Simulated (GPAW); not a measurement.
Records of electronic-structure calculations.

```
! title: W2COS MXene monolayer in an electric field
! method: GPAW, PAW setups; slab in vacuum (and 2 further levels or steps)
! program: GPAW 26.7.0
! settings of one run: mode pw, cutoff 500 eV, PBE, k mesh (12, 12), fermi-dirac smearing, smearing width 0.05 eV, nbands 160, dipole on, probe 5.8 Å, vac 8 Å
! cost: 9 runs, 66 min in all on 1 thread of Arm Neoverse V1, shared host (the runs of this entry)
! notes: The relaxation of atoms and cell ran in a fully periodic cell without the dipole layer, so the atoms of this polar layer felt a small spurious field. The layer’s cell and atoms come from the relaxation; spin-orbit coupling and temperature are left out.
! work function, upper and lower face: 5.750 and 4.924 eV
! dipole along the normal: -0.0395 e Å
! induced dipole per field: 0.310 e Å per V/Å
! out-of-plane polarisability per area, α/(ε0 A): 6.45 Å
CELL_PARAMETERS angstrom
3.17157 0.00000 0.00000
-1.58578 2.74665 0.00000
0.00000 0.00000 20.95820
ATOMIC_POSITIONS crystal
S 0.33333 0.66667 0.38171
W 0.66667 0.33333 0.46072
C 0.00000 0.00000 0.51414
W 0.33333 0.66667 0.56534
O 0.66667 0.33333 0.61829
```

[Logs are printed without paths, hosts, clocks, repeated set-up lines and the standing remarks that a program may print on its own settings, such as how far it seeks lower states.]

[Hosts, paths, dates, database ids (printed as entryN), source tags and the programs' standing remarks are cut or masked in the printed files.]
